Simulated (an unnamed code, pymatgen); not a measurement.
# An unknown phase: cell and symmetry from its lines

A single-phase powder gives the lines below with Mo Kα (mean) X-rays, λ = 0.71073 Å. Its formula is Al2HgC2. Its calculated density is 6.83 g/cm³.

Calculated pattern (pymatgen): kinematic powder X-ray diffraction, neutral independent atoms without anomalous dispersion, Lorentz-polarisation factor of an unpolarised beam without monochromator, no thermal factor. In this Laue class inequivalent planes fall at the same angle; a line is named by one strong member, which may differ between radiations. Listed are lines of intensity 1 or more between 2° and 40°, the first 20.

| 2θ (°) | I |
| --- | --- |
| 6.203 | 59.5 |
| 12.424 | 14.9 |
| 13.658 | 33.4 |
| 15.013 | 100.0 |
| 18.503 | 56.8 |
| 18.683 | 14.0 |
| 23.215 | 18.6 |
| 23.770 | 22.1 |
| 24.589 | 14.7 |
| 24.998 | 2.2 |
| 26.906 | 12.9 |
| 27.514 | 5.5 |
| 28.232 | 17.9 |
| 28.592 | 17.6 |
| 30.291 | 14.0 |
| 30.404 | 20.5 |
| 31.391 | 1.6 |
| 33.467 | 6.5 |
| 34.375 | 9.0 |
| 34.765 | 5.0 |

Q: What are the crystal system, the lattice parameters and the possible space groups?

A cell with hexagonal axes accounts for every line: 1/d² = 4(h² + hk + k²)/(3a²) + l²/c². Least squares over the listed lines gives 4/(3a²) = 0.111955 and 1/c² = 0.023181 Å⁻².

```
2θ (°)  1/d² obs  hkl  1/d² calc
 6.203   0.02318  001    0.02318
12.424   0.09272  002    0.09272
13.658   0.11196  100    0.11196
15.013   0.13514  101    0.13514
18.503   0.20467  102    0.20468
18.683   0.20863  003    0.20862
23.215   0.32058  013    0.32058
23.770   0.33587  110    0.33587
24.589   0.35905  111    0.35905
24.998   0.37090  004    0.37089
26.906   0.42860  112    0.42859
27.514   0.44781  200    0.44782
28.232   0.47100  201    0.47100
28.592   0.48284  104    0.48284
30.291   0.54055  022    0.54054
30.404   0.54449  113    0.54449
31.391   0.57952  005    0.57951
33.467   0.65644  203    0.65645
34.375   0.69146  105    0.69147
34.765   0.70675  114    0.70675
```

Cell: a = 3.4510 Å, c = 6.5681 Å; volume 67.7 Å³.

In the true structure no condition holds for general hkl: the lattice is primitive. The space group sets no further condition on zones or rows. Absences alone leave P3, P-3, P312, P321, P3m1, P31m, P-31m, P-3m1, P6, P-6, P6/m, P622, P6mm, P-6m2, P-62m and P6/mmm; intensities must choose among them.

Z = ρV/(1.6605 M) = 6.83 × 67.7/(1.6605 × 278.57) = 1.00, so Z = 1.

Structure used (Al2HgC2, P-3m1 (no. 164)):

| site | atom | x | y | z |
| --- | --- | --- | --- | --- |
| 1a | Hg | 0 | 0 | 0 |
| 2d | Al | 2/3 | 1/3 | 0.6485 |
| 2d | C | 2/3 | 1/3 | 0.3102 |

A made-up structure: cell and coordinates come from a PBE relaxation of a made-up starting structure.

Run times and hardware (Al2HgC2), all on 4 threads of AMD EPYC 9B14 (Zen 4), shared host:

| program | run | level | atoms | k-mesh | cutoff | wall time |
| --- | --- | --- | --- | --- | --- | --- |
| pymatgen | X-ray powder pattern | – | – | – | – | 1.1 s |
| unnamed code | cell relaxation | PBE | 5 | 9×9×5 | 420 eV | 6.4 s |

[Logs are printed without paths, hosts, clocks, repeated set-up lines and the standing remarks that a program may print on its own settings, such as how far it seeks lower states.]

[A formula made up here can match a known compound.]
